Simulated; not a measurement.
# Al22Cr5 (Cr on 19 % of the Al sites, one arrangement): core-level shifts, part 2 of 2

What do XPS lines of Al22Cr5 (Cr on 19 % of the Al sites, one arrangement) look like, site by site?

DFT, r2SCAN, plane-wave PAW, default files, scalar-relativistic.

So far. Step 3 (Valence states): The largest force component on a free atom is 0.002 eV/Å, so the atoms are at rest for these settings too. At the Fermi level the DOS is 11.85 states/eV a cell, and on the broadened curves Al 3p holds 42 % of the total there. The relaxed cell has a, b, c = 11.706, 11.851, 11.885 Å (conventional setting).

In doubt: warnings of the run leave room for a lower electronic state (steps 2, 3), so energies may not be the lowest and differences between runs may mislead; the core-hole state may not be the lowest (step 4), which bears on core levels.

**4. Core levels by total-energy differences**

XPS shifts tell sites apart. Each chosen atom gets a core hole in a self-consistent pass of its own.

File input.yaml:

```yaml
crystal:
  lattice:
    - [0.0, 5.852980599, 5.9426403995]
    - [5.9252716276, 0.0, 5.9426403995]
    - [5.9252716276, 5.852980599, 0.0]
  atoms:
    - { symbol: Al_h, position: [-0.0059969906, 0.0028909556, 0.001312688] }
    - { symbol: Al, position: [-0.0038217258, 0.0001875949, 0.3331457384] }
    - { symbol: Al, position: [0.0023530969, 0.0003198486, 0.6643135698] }
    - { symbol: Al, position: [-0.0075976418, 0.3541579051, -0.0208245718] }
    - { symbol: Al, position: [0.0053772558, 0.3344005122, 0.3269606854] }
    - { symbol: Cr, position: [0.0013428625, 0.3214758943, 0.6653238041], spin: 3.0 }
    - { symbol: Al, position: [-0.00567878, 0.6643445045, -0.0056870617] }
    - { symbol: Al, position: [-0.0023221622, 0.6609878866, 0.3470213372] }
    - { symbol: Cr_h, position: [0.0101025272, 0.6767691939, 0.6565641394], spin: 3.0 }
    - { symbol: Al, position: [0.33340512, 0.006372648, -0.0010671789] }
    - { symbol: Al, position: [0.3395845515, 0.0062512182, 0.3270821152] }
    - { symbol: Al, position: [0.3397059813, 7.17867e-05, 0.6612894109] }
    - { symbol: Cr, position: [0.3305999651, 0.3362385156, -0.0029051823], spin: 3.0 }
    - { symbol: Al, position: [0.3324527112, 0.3277012651, 0.3342139555] }
    - { symbol: Al, position: [0.3196453295, 0.339020395, 0.6689888288] }
    - { symbol: Al, position: [0.3362242889, 0.660669676, 0.001793347] }
    - { symbol: Al, position: [0.3336531819, 0.6690197636, 0.3330134848] }
    - { symbol: Al, position: [0.3335209282, 0.6628449408, 0.6704883925] }
    - { symbol: Al, position: [0.6610345984, -0.0008806221, 0.0056320682] }
    - { symbol: Cr_h, position: [0.669571849, -0.0027333682, 0.3360667015], spin: 3.0 }
    - { symbol: Al, position: [0.6723537283, -0.0136880039, 0.6723454467] }
    - { symbol: Al, position: [0.6642277147, 0.3308943813, 0.002438952] }
    - { symbol: Al, position: [0.6648733197, 0.3320206453, 0.3304423777] }
    - { symbol: Al_h, position: [0.6653539786, 0.3315399863, 0.6726636573] }
    - { symbol: Cr_h, position: [0.6548092276, 0.6680095292, 0.0118574391], spin: 3.0 }
    - { symbol: Al, position: [0.6677338455, 0.6720439225, 0.3332615466] }
    - { symbol: Al_h, position: [0.6874912385, 0.6590690248, 0.6742643085] }
magnetization:
  spin_polarized: true
kpoints:
  mp_grid: { grid: [4, 4, 4] }
scf:
  occupations: { method: fermi_dirac, width: 0.08 }
  n_extra_bands: 27
hamiltonian:
  xc: r2scan
  pseudopotentials: { kind: paw }
output:
  forces: true
  core_levels: { shells: { Al_h: "2p", Cr_h: "2p" }, counted_from: fermi_level }
```

Command:

```
dft run input.yaml --threads 4 --pin off --max-ram 14336MiB --backend cpu --events-out ev --progress --plain --runs-dir out
```

Run time: 66 min. Hardware: 4 threads of Intel Xeon at 2.50GHz (Skylake/Cascade Lake), shared host; peak memory 4 GiB; 4 h of CPU time.

Numbers from this step:

* symmetry operations: 1

Each level is the free energy with the hole less that without it. The electron goes to the Fermi level, so the difference is a binding energy from E_F. The hole's nearest image is 8.3 Å away.

| atom | region | shell | level (eV) | shift (eV) | j lines (eV) | doubts |
| --- | --- | --- | --- | --- | --- | --- |
| Al1 | - | 2p | 74.37 | +0.14 | 74.65 / 74.23 | stability check not made |
| Cr9 | - | 2p | 578.38 | -0.27 | 583.99 / 575.57 | stability check not made |
| Cr20 | - | 2p | 578.66 | +0.02 | 584.28 / 575.85 | stability check not made |
| Al24 | - | 2p | 74.37 | +0.14 | 74.65 / 74.23 | stability check not made |
| Cr25 | - | 2p | 578.65 | +0.00 | 584.26 / 575.84 | stability check not made |
| Al27 | - | 2p | 74.23 | +0.00 | 74.51 / 74.09 | stability check not made |

Levels of p, d and f shells are means over their two j lines, weighted by degeneracy; the splitting comes from the atom's own solve. Shifts count from the last listed atom of each element.

The Al 2p lines of the listed atoms alone (other atoms of the cell aren't counted), as Gaussians 0.8 eV wide, no depth weighting. Intensity against Al 2p level; read off at these points:

Al 2p level (eV), intensity (%) and a bar:
```
     72.7          0 
     72.8          0 
     72.9          0 
     73.0          0 
     73.1          1 
     73.2          1 
     73.3          3 #
     73.4          6 ##
     73.5         11 ###
     73.6         19 ######
     73.7         30 #########
     73.8         44 #############
     73.9         60 ##################
     74.0         76 #######################
     74.1         89 ###########################
     74.2         97 #############################
     74.3        100 ##############################
     74.4         97 #############################
     74.5         88 ###########################
     74.6         77 #######################
     74.7         63 ###################
     74.8         49 ###############
     74.9         36 ###########
     75.0         25 #######
     75.1         16 #####
     75.2         10 ###
     75.3          5 ##
     75.4          3 #
     75.5          1 
     75.6          1 
     75.7          0 
     75.8          0 
     75.9          0 
     76.0          0 
     76.1          0
```

The Cr 2p3/2 lines of the listed atoms alone (other atoms of the cell aren't counted), as Gaussians 0.3 eV wide, no depth weighting. The intensity by Cr 2p3/2 level; read off at these points:

| Cr 2p3/2 level (eV) | intensity (%) |
| --- | --- |
| 575.00 | 0.00246 |
| 575.10 | 0.0594 |
| 575.20 | 0.772 |
| 575.30 | 5.39 |
| 575.40 | 20.5 |
| 575.50 | 44.0 |
| 575.60 | 61.1 |
| 575.70 | 77.4 |
| 575.80 | 98.2 |
| 575.83 | 99.9 |
| 575.90 | 88.1 |
| 576.00 | 45.6 |
| 576.10 | 12.9 |
| 576.20 | 1.99 |
| 576.30 | 0.168 |
| 576.40 | 0.00758 |

The cell carries a net spin moment of 13.97 μB and an absolute one of 17.95 μB.

**5. Outcome**

| Item | Value |
| --- | --- |
| spread of the Al level over the listed sites | 0.14 eV |
| spread of the Cr level over the listed sites | 0.29 eV |
| strongest listed peak within 13 eV of the zero, at 1486.7 eV | 1.6 eV binding, mostly Cr 3d |
| strongest listed peak within 13 eV of the zero, at 21.2 eV | 1.8 eV binding, mostly Cr 3d |
| Cr 3d centre of the filled part | -2.22 eV (5.2 states an atom) |

In words: Over the listed sites the core levels spread as follows: Al 0.14 eV and Cr 0.29 eV. Among the sites run, the most bound Cr 2p level is that of Cr20, bonded to 12 Al; the least bound, 0.29 eV shallower, that of Cr9, bonded to 10 Al and 2 Cr. At 21.2 eV the valence spectrum has its highest listed peak within 10.8 eV at 1.8 eV (Cr 3d). At 1486.7 eV the valence spectrum has its highest listed peaks within 13 eV at 1.6 eV (Cr 3d), 6.2 eV (Al 3s), 7.7 eV (Al 3s) and 8.9 eV (Al 3s). The shell named is the one with most of the intensity, cross sections included, not always the one with most states there. In the main run, from 1486.7 eV towards hard X-rays the Al 3s share grows by 32 points, as its cross section falls more slowly with photon energy than those of the shells it gains on. The state is magnetic, reached from one typed start; no other magnetic start was tried. r²SCAN tends to overstate moments in itinerant metals. Shifts mix charge transfer, volume and screening, so their sign doesn't give the direction of charge flow by itself.

[Logs are printed without paths, hosts, clocks, repeated set-up lines and the standing remarks that a program may print on its own settings, such as how far it seeks lower states.]

[Hosts, paths, dates, database ids (printed as entryN), source tags and the programs' standing remarks are cut or masked in the printed files.]

[Maps of the electrostatic potential energy from the program leave out the sawtooth potential of an applied field or a dipole correction, so their vacuum need not be flat; work functions include it.]
